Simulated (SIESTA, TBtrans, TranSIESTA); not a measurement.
# Green-function transport: 7 atomic layers of AlAs(001), As-terminated, between Pd(100) leads (relaxed at zero bias, lead layers held)

A study of how the conductance of 7 atomic layers of AlAs(001), As-terminated, between Pd(100) leads (relaxed at zero bias, lead layers held) changes with the level of theory. The current runs along the third cell vector; the first and last atoms are layers of the leads.

Calculated with SIESTA 5.4.2, TranSIESTA 5.4.2 and TBtrans 5.4.2; PBE, numerical atomic orbitals (DZP), PseudoDojo norm-conserving files converted to PSML; other levels are named step by step, in the first sound run; inputs show where later runs differ.

In doubt: a PseudoDojo file used here is known to give poor structures and forces, which bears on pressures, cells, forces and phonons.

### Step 1. The structure

The cell holds 33 atoms: 26 Pd, 4 As and 3 Al. Cell: a = 3.940 Å, b = 3.940 Å, c = 36.023 Å, α = 90.0°, β = 90.0°, γ = 90.0°. Regions: left electrode layer, 8 atoms (8 Pd); scattering region, 17 atoms (10 Pd, 4 As and 3 Al); right electrode layer, 8 atoms (8 Pd). The structure's axis is c.

### Step 2. Relaxing the channel

The cell was put together by a script, and a conductance hangs on how the channel binds, so the channel relaxes first, in a cell of fixed length. The input lists the atoms that are held; the electrode layers are among them, since they must match the electrode run.

The input, RELAX.fdf:

```
SystemLabel RELAX
NumberOfAtoms 33
NumberOfSpecies 3
%block ChemicalSpeciesLabel
  1 46 Pd
  2 33 As
  3 13 Al
%endblock ChemicalSpeciesLabel
LatticeConstant 1.0 Ang
%block LatticeVectors
  3.940000 0.000000 0.000000
  0.000000 3.940000 0.000000
  0.000000 0.000000 36.023043
%endblock LatticeVectors
AtomicCoordinatesFormat Ang
%block AtomicCoordinatesAndAtomicSpecies
  0.000000 0.000000 0.985000 1
  1.970000 1.970000 0.985000 1
  1.970000 0.000000 2.955000 1
  0.000000 1.970000 2.955000 1
  0.000000 0.000000 4.925000 1
  1.970000 1.970000 4.925000 1
  1.970000 0.000000 6.895000 1
  0.000000 1.970000 6.895000 1
  0.000000 0.000000 8.865000 1
  1.970000 1.970000 8.865000 1
  1.970000 0.000000 10.835000 1
  0.000000 1.970000 10.835000 1
  0.000000 0.000000 12.622372 2
  1.970000 0.000000 14.090422 3
  1.970000 1.970000 15.558472 2
  0.000000 1.970000 17.026521 3
  0.000000 0.000000 18.494571 2
  1.970000 0.000000 19.962621 3
  1.970000 1.970000 21.430670 2
  1.970000 0.000000 23.218043 1
  0.000000 1.970000 23.218043 1
  0.000000 0.000000 25.188043 1
  1.970000 1.970000 25.188043 1
  1.970000 0.000000 27.158043 1
  0.000000 1.970000 27.158043 1
  0.000000 0.000000 29.128043 1
  1.970000 1.970000 29.128043 1
  1.970000 0.000000 31.098043 1
  0.000000 1.970000 31.098043 1
  0.000000 0.000000 33.068043 1
  1.970000 1.970000 33.068043 1
  1.970000 0.000000 35.038043 1
  0.000000 1.970000 35.038043 1
%endblock AtomicCoordinatesAndAtomicSpecies
XC.Functional GGA
XC.Authors PBE
PAO.BasisSize DZP
PAO.EnergyShift 0.01 Ry
PAO.SplitNorm 0.15
Mesh.Cutoff 250 Ry
ElectronicTemperature 800 K
Spin non-polarized
MaxSCFIterations 70
SCF.MustConverge true
SCF.DM.Tolerance 0.001
SCF.H.Tolerance 0.01 eV
SCF.Mixer.Method Pulay
SCF.Mixer.Weight 0.05
SCF.Mixer.History 10
WriteMullikenPop 1
%block kgrid.MonkhorstPack
  5 0 0 0.0
  0 5 0 0.0
  0 0 1 0.0
%endblock kgrid.MonkhorstPack
Diag.ParallelOverK true
MD.TypeOfRun Broyden
MD.Steps 16
MD.MaxForceTol 0.08 eV/Ang
MD.MaxDispl 0.15 Ang
Geometry.Must.Converge false
WriteForces true
WriteMDXmol true
%block Geometry.Constraints
  atom [1 -- 8]
  atom [26 -- 33]
%endblock Geometry.Constraints
```

The run is started by

```console
$ OMP_NUM_THREADS=1 mpirun -n 4 siesta RELAX.fdf > relax.out
```

The log of the run:

```text
[set-up: chosen lines alone; mixer, timer, moment and ruler lines and repeats of a warning are left out throughout]
                           *  WELCOME TO SIESTA  *
reinit: Reading from file RELAX.fdf
reinit: System Label: RELAX
Semicore shell(s) with  8 electrons included in the valence for Pd
Semicore shell(s) with 10 electrons included in the valence for As
%block PAO.Basis                 # Define Basis set
# WARNING: This information might be incomplete!
Pd                    5                    # Species label, number of l-shells
 n=4   0   1                         # n, l, Nzeta
   2.568
   1.000
 n=5   0   2                         # n, l, Nzeta
   7.504      5.540
   1.000      1.000
 n=4   1   1                         # n, l, Nzeta
   2.914
   1.000
 n=5   1   1                         # n, l, Nzeta
   7.504
   1.000
 n=4   2   2                         # n, l, Nzeta
   4.908      3.224
   1.000      1.000
As                    4                    # Species label, number of l-shells
 n=4   0   2                         # n, l, Nzeta
   4.878      3.442
   1.000      1.000
 n=4   1   2                         # n, l, Nzeta
   6.330      4.543
   1.000      1.000
 n=3   2   1                         # n, l, Nzeta
   2.547
   1.000
 n=4   2   1                         # n, l, Nzeta
   6.330
   1.000
Al                    2                    # Species label, number of l-shells
 n=3   0   2                         # n, l, Nzeta
   6.130      4.449
   1.000      1.000
 n=3   1   2 P   1                   # n, l, Nzeta, Polarization, NzetaPol
   7.969      5.883
   1.000      1.000
%endblock PAO.Basis
siesta: System type = bulk
initatomlists: Number of atoms, orbitals, and projectors:     33   605   594
redata: Spin configuration                          = none
redata: Mesh Cutoff                                 =   250.0000 Ry
redata: Max. number of SCF Iter                     =       70
Total number of electrons:   537.000000
siesta: k-grid: Number of k-points = 13
  [ 1 -- 8 ]
  [ 26 -- 33 ]
                        Begin Broyden opt. move =      0
Attempting to read DM from file... Failed...
InitMesh: MESH = 40 x 40 x 360 = 576000
InitMesh: Mesh cutoff (required, used) =   250.000   276.024 Ry
[...]
iscf     Eharris(eV)        E_KS(eV)     FreeEng(eV)     dDmax    Ef(eV) dHmax(eV)
   scf:    1  -107232.065816  -107487.203437  -107487.964132  1.315248 -4.790447 52.403945
   scf:    2   -87794.653854  -101360.524189  -101360.925579  0.578879 -3.403371579.854572
   scf:    3  -105862.828900  -107411.046251  -107411.788122  0.545598 -4.554698 74.973888
   scf:    4  -107536.177689  -107557.902469  -107558.738202  0.140445 -4.710718  6.201043
   scf:    5  -107556.857847  -107557.406632  -107558.242527  0.003350 -4.708739  7.401736
   scf:    6  -107548.720483  -107554.634390  -107555.469706  0.013099 -4.712946 15.960444
   scf:    7  -107562.214927  -107560.732899  -107561.576414  0.038262 -4.748653  3.255722
   scf:    8  -107560.454625  -107561.492694  -107562.344640  0.052163 -4.824289  4.849321
   scf:    9  -107560.924927  -107561.494549  -107562.347499  0.024587 -4.876053  6.383032
   scf:   10  -107562.407147  -107562.202989  -107563.057818  0.036742 -4.980845  4.975095
   scf:   11  -107563.502396  -107562.975762  -107563.827767  0.011238 -5.032539  2.450503
   scf:   12  -107563.320174  -107563.249138  -107564.099091  0.004327 -5.053014  0.601363
[... 91 or more further cycles, with the geometry moves between them ...]
   scf:    2  -100303.741526  -105147.723311  -105148.152142  0.334077 -4.396325371.030361
   scf:    3  -107612.559975  -107563.131160  -107563.961332  0.331452 -5.032467  4.339195
   scf:    4  -107562.877862  -107563.239223  -107564.068657  0.005281 -5.034348  3.610772
   scf:    5  -107563.480015  -107563.542710  -107564.373432  0.005208 -5.032137  0.647766
   scf:    6  -107563.528975  -107563.539662  -107564.370066  0.001240 -5.032906  0.760545
   scf:    7  -107563.542531  -107563.545813  -107564.376170  0.000889 -5.033261  0.560849
   scf:    8  -107563.553021  -107563.551349  -107564.381707  0.000615 -5.033539  0.111847
   scf:    9  -107563.548274  -107563.550956  -107564.381266  0.000382 -5.034302  0.218048
   scf:   10  -107563.550967  -107563.551809  -107564.382143  0.000320 -5.034369  0.072938
   scf:   11  -107563.550820  -107563.551653  -107564.382010  0.000207 -5.034392  0.108641
   scf:   12  -107563.551587  -107563.551860  -107564.382221  0.000178 -5.034347  0.042884
   scf:   13  -107563.551905  -107563.551901  -107564.382260  0.000049 -5.034353  0.002808
SCF Convergence by DM+H criterion
max |DM_out - DM_in|         :     0.0000486947
max |H_out - H_in|      (eV) :     0.0028080404
SCF cycle converged after 13 iterations
[...]
siesta: E_KS(eV) =          -107563.5519
[...]
Max    0.069978    constrained
[...]
outcoor: Relaxed atomic coordinates (Ang):
[...]
siesta: Final energy (eV):
siesta:  Band Struct. =  -17068.784183
siesta:       Kinetic =   40481.630006
siesta:       Hartree =  158057.554488
siesta:         Edftu =       0.000000
siesta:       Eso     =       0.000000
siesta:    Ext. field =       0.000000
siesta:         Exch. =  -16642.128915
siesta:         Corr. =    -992.167719
siesta:     Bulk bias =       0.000000
siesta:   Exch.-corr. =  -17634.296634
siesta:  Ion-electron = -359460.769710
siesta:       Ion-ion =   70992.329950
siesta:       Ekinion =       0.000000
siesta: D3 dispersion =       0.000000
siesta:         Total = -107563.551901
siesta:         Fermi =      -5.034353
[...]
WARNING: BASIS_ENTHALPY and BASIS_HARRIS_ENTHALPY files are deprecated. They will be removed in future releases.
[...]
Job completed
Job completed
```

The job ended after 10 min (4 MPI ranks of Arm Neoverse V1, shared host; peak memory 1.4 GiB).

Relaxation path:

```
step  energy less that of the first step (eV)
   1                                   0.0000
   2                                  -0.1091
   3                                  -0.2745
   4                                  -0.2797
   5                                  -0.2890
```

The atoms that moved most (Å):

```
atom     dx     dy      dz  length
Pd12  0.000  0.000   0.109   0.109
Pd21  0.000  0.000  -0.107   0.107
As19  0.000  0.000   0.096   0.096
As13  0.000  0.000  -0.096   0.096
 Pd9  0.000  0.000   0.035   0.035
Pd23  0.000  0.000  -0.034   0.034
Al14  0.000  0.000  -0.025   0.025
Al18  0.000  0.000   0.024   0.024
```

The relaxed structure:

```cif
data_structure
_symmetry_space_group_name_H-M 'P 1'
_symmetry_Int_Tables_number 1
_cell_length_a 3.9400
_cell_length_b 3.9400
_cell_length_c 36.0230
_cell_angle_alpha 90.000
_cell_angle_beta 90.000
_cell_angle_gamma 90.000
_cell_volume 559.21
loop_
_atom_site_label
_atom_site_type_symbol
_atom_site_fract_x
_atom_site_fract_y
_atom_site_fract_z
_atom_site_occupancy
Pd1 Pd 0.00000 0.00000 0.02734 1
Pd2 Pd 0.50000 0.50000 0.02734 1
Pd3 Pd 0.50000 0.00000 0.08203 1
Pd4 Pd 0.00000 0.50000 0.08203 1
Pd5 Pd 0.00000 0.00000 0.13672 1
Pd6 Pd 0.50000 0.50000 0.13672 1
Pd7 Pd 0.50000 0.00000 0.19141 1
Pd8 Pd 0.00000 0.50000 0.19141 1
Pd9 Pd 0.00000 0.00000 0.24707 1
Pd10 Pd 0.50000 0.50000 0.24570 1
Pd11 Pd 0.50000 0.00000 0.30052 1
Pd12 Pd 0.00000 0.50000 0.30380 1
As13 As 0.00000 0.00000 0.34774 1
Al14 Al 0.50000 0.00000 0.39046 1
As15 As 0.50000 0.50000 0.43148 1
Al16 Al 0.00000 0.50000 0.47264 1
As17 As 0.00000 0.00000 0.51381 1
Al18 Al 0.50000 0.00000 0.55484 1
As19 As 0.50000 0.50000 0.59758 1
Pd20 Pd 0.50000 0.00000 0.64484 1
Pd21 Pd 0.00000 0.50000 0.64156 1
Pd22 Pd 0.00000 0.00000 0.69964 1
Pd23 Pd 0.50000 0.50000 0.69829 1
Pd24 Pd 0.50000 0.00000 0.75365 1
Pd25 Pd 0.00000 0.50000 0.75405 1
Pd26 Pd 0.00000 0.00000 0.80859 1
Pd27 Pd 0.50000 0.50000 0.80859 1
Pd28 Pd 0.50000 0.00000 0.86328 1
Pd29 Pd 0.00000 0.50000 0.86328 1
Pd30 Pd 0.00000 0.00000 0.91797 1
Pd31 Pd 0.50000 0.50000 0.91797 1
Pd32 Pd 0.50000 0.00000 0.97266 1
Pd33 Pd 0.00000 0.50000 0.97266 1
```

This step gave:

```
free energy                            : -107564.3823 eV
Fermi energy                           : -5.034 eV
orbitals                               : 605
largest force component on a free atom : 0.06998 eV/Å
geometry steps                         : 6
```

The path lists 5 of the run's 6 geometries; the energy of the last one is missing from the table. From the first geometry to the last the energy changes by -0.290 eV.

### Step 3. Bulk run of the lead

This step: PBE, numerical atomic orbitals (DZP), PseudoDojo norm-conserving files converted to PSML; periodic bulk run (SIESTA 5.4.2).

System of this step: principal layer of the lead. Symmetry: Fm-3m, No. 225, cubic system. Conventional cell: a = 3.940 Å, b = 3.940 Å, c = 3.940 Å, α = 90.00°, β = 90.00°, γ = 90.00°. Pd has 12 Pd at 2.79 Å nearest.

The half-infinite leads enter through self-energies, which come from the Hamiltonian of one bulk principal layer. This run also gives the lead's Fermi level, to which the junction is matched.

The input, ELEC.fdf:

```
SystemLabel ELEC
NumberOfAtoms 8
NumberOfSpecies 3
%block ChemicalSpeciesLabel
  1 46 Pd
  2 33 As
  3 13 Al
%endblock ChemicalSpeciesLabel
LatticeConstant 1.0 Ang
%block LatticeVectors
  3.940000 0.000000 0.000000
  0.000000 3.940000 0.000000
  0.000000 0.000000 7.880000
%endblock LatticeVectors
AtomicCoordinatesFormat Ang
%block AtomicCoordinatesAndAtomicSpecies
  0.000000 0.000000 0.985000 1
  1.970000 1.970000 0.985000 1
  1.970000 0.000000 2.955000 1
  0.000000 1.970000 2.955000 1
  0.000000 0.000000 4.925000 1
  1.970000 1.970000 4.925000 1
  1.970000 0.000000 6.895000 1
  0.000000 1.970000 6.895000 1
%endblock AtomicCoordinatesAndAtomicSpecies
XC.Functional GGA
XC.Authors PBE
PAO.BasisSize DZP
PAO.EnergyShift 0.01 Ry
PAO.SplitNorm 0.15
Mesh.Cutoff 300 Ry
ElectronicTemperature 300 K
Spin non-polarized
MaxSCFIterations 200
SCF.MustConverge true
SCF.DM.Tolerance 0.0001
SCF.H.Tolerance 0.001 eV
SCF.Mixer.Method Pulay
SCF.Mixer.Weight 0.05
SCF.Mixer.History 10
WriteMullikenPop 1
%block kgrid.MonkhorstPack
  8 0 0 0.0
  0 8 0 0.0
  0 0 12 0.0
%endblock kgrid.MonkhorstPack
Diag.ParallelOverK true
TS.HS.Save true
TS.DE.Save true
```

The run is started by

```console
$ OMP_NUM_THREADS=1 mpirun -n 4 siesta ELEC.fdf > dzp.lead.out
```

The log of the run:

```text
[set-up: chosen lines alone; mixer, timer, moment and ruler lines and repeats of a warning are left out throughout]
                           *  WELCOME TO SIESTA  *
reinit: Reading from file ELEC.fdf
reinit: System Label: ELEC
Semicore shell(s) with  8 electrons included in the valence for Pd
Semicore shell(s) with 10 electrons included in the valence for As
%block PAO.Basis                 # Define Basis set
# WARNING: This information might be incomplete!
Pd                    5                    # Species label, number of l-shells
 n=4   0   1                         # n, l, Nzeta
   2.568
   1.000
 n=5   0   2                         # n, l, Nzeta
   7.504      5.540
   1.000      1.000
 n=4   1   1                         # n, l, Nzeta
   2.914
   1.000
 n=5   1   1                         # n, l, Nzeta
   7.504
   1.000
 n=4   2   2                         # n, l, Nzeta
   4.908      3.224
   1.000      1.000
As                    4                    # Species label, number of l-shells
 n=4   0   2                         # n, l, Nzeta
   4.878      3.442
   1.000      1.000
 n=4   1   2                         # n, l, Nzeta
   6.330      4.543
   1.000      1.000
 n=3   2   1                         # n, l, Nzeta
   2.547
   1.000
 n=4   2   1                         # n, l, Nzeta
   6.330
   1.000
Al                    2                    # Species label, number of l-shells
 n=3   0   2                         # n, l, Nzeta
   6.130      4.449
   1.000      1.000
 n=3   1   2 P   1                   # n, l, Nzeta, Polarization, NzetaPol
   7.969      5.883
   1.000      1.000
%endblock PAO.Basis
siesta: System type = bulk
initatomlists: Number of atoms, orbitals, and projectors:      8   152   144
redata: Spin configuration                          = none
redata: Mesh Cutoff                                 =   300.0000 Ry
redata: Max. number of SCF Iter                     =      200
Total number of electrons:   144.000000
siesta: k-grid: Number of k-points = 424
Attempting to read DM from file... Failed...
InitMesh: MESH = 48 x 48 x 90 = 207360
InitMesh: Mesh cutoff (required, used) =   300.000   360.524 Ry
[...]
iscf     Eharris(eV)        E_KS(eV)     FreeEng(eV)     dDmax    Ef(eV) dHmax(eV)
   scf:    1   -29450.066745   -29485.292289   -29485.331885  0.466571 -4.824968  2.659064
   scf:    2   -29486.029108   -29485.668582   -29485.708199  0.018758 -4.911695  2.321378
   scf:    3   -29487.309479   -29486.851105   -29486.894308  0.125806 -5.512921  0.027051
   scf:    4   -29486.844147   -29486.848242   -29486.892102  0.005801 -5.543916  0.088212
   scf:    5   -29486.850481   -29486.850116   -29486.894755  0.006351 -5.534620  0.002425
   scf:    6   -29486.848281   -29486.849373   -29486.894194  0.002843 -5.549142  0.050518
   scf:    7   -29486.850560   -29486.850156   -29486.894755  0.002949 -5.534422  0.003205
   scf:    8   -29486.850127   -29486.850142   -29486.894756  0.000171 -5.535401  0.000379
mix: Pulay -- inversion failed, > SVD [rank/size] 4 / 7
   scf:    9   -29486.850152   -29486.850147   -29486.894757  0.000037 -5.535517  0.000171
SCF Convergence by DM+H criterion
max |DM_out - DM_in|         :     0.0000367670
max |H_out - H_in|      (eV) :     0.0001705809
SCF cycle converged after 9 iterations
[...]
siesta: E_KS(eV) =           -29486.8501
[...]
Max    0.006461    constrained
[...]
siesta: Final energy (eV):
siesta:  Band Struct. =   -4726.571936
siesta:       Kinetic =    9874.526635
siesta:       Hartree =    5747.681278
siesta:         Edftu =       0.000000
siesta:       Eso     =       0.000000
siesta:    Ext. field =       0.000000
siesta:         Exch. =   -4340.853594
siesta:         Corr. =    -261.008606
siesta:     Bulk bias =       0.000000
siesta:   Exch.-corr. =   -4601.862201
siesta:  Ion-electron =  -22291.705460
siesta:       Ion-ion =  -18215.490399
siesta:       Ekinion =       0.000000
siesta: D3 dispersion =       0.000000
siesta:         Total =  -29486.850147
siesta:         Fermi =      -5.535517
[...]
WARNING: BASIS_ENTHALPY and BASIS_HARRIS_ENTHALPY files are deprecated. They will be removed in future releases.
[...]
Mulliken Atomic Populations:
Atom #   charge [q] valence [e]  Species
     1     0.000000   18.000000  Pd
     2     0.000000   18.000000  Pd
     3     0.000000   18.000000  Pd
     4     0.000000   18.000000  Pd
     5    -0.000000   18.000000  Pd
     6    -0.000000   18.000000  Pd
     7    -0.000000   18.000000  Pd
     8    -0.000000   18.000000  Pd
--------------------
 Total    -0.000000
[...]
Job completed
Job completed
```

Run time: 31 s. Hardware: 4 MPI ranks; peak memory 0.89 GiB.

This step gave:

| Quantity | Value |
| --- | --- |
| free energy | -29486.8948 eV |
| Fermi energy | -5.536 eV |
| orbitals | 152 |
| largest coupling past the next principal layer | 0 eV |

SIESTA lists orbital radii in bohr. The longest on the lead's atoms, 7.50 bohr, is 3.97 Å, so two such orbitals overlap up to 7.94 Å; the nearest atoms of layers two apart are 10.05 Å apart. The projectors of the pseudopotentials let the Hamiltonian reach a little farther than the overlap.

The open system couples each principal layer to its neighbours alone. The stored Hamiltonian has no element past the next layer.

(Continued in part 2 of 4.)

[Logs are printed without paths, hosts, clocks, repeated set-up lines and the standing remarks that a program may print on its own settings, such as how far it seeks lower states.]

[Hosts, paths, dates, database ids (printed as entryN), source tags and the programs' standing remarks are cut or masked in the printed files.]

[The hand estimate by Mott's formula is printed only where it lies within 25 % of the full integral.]
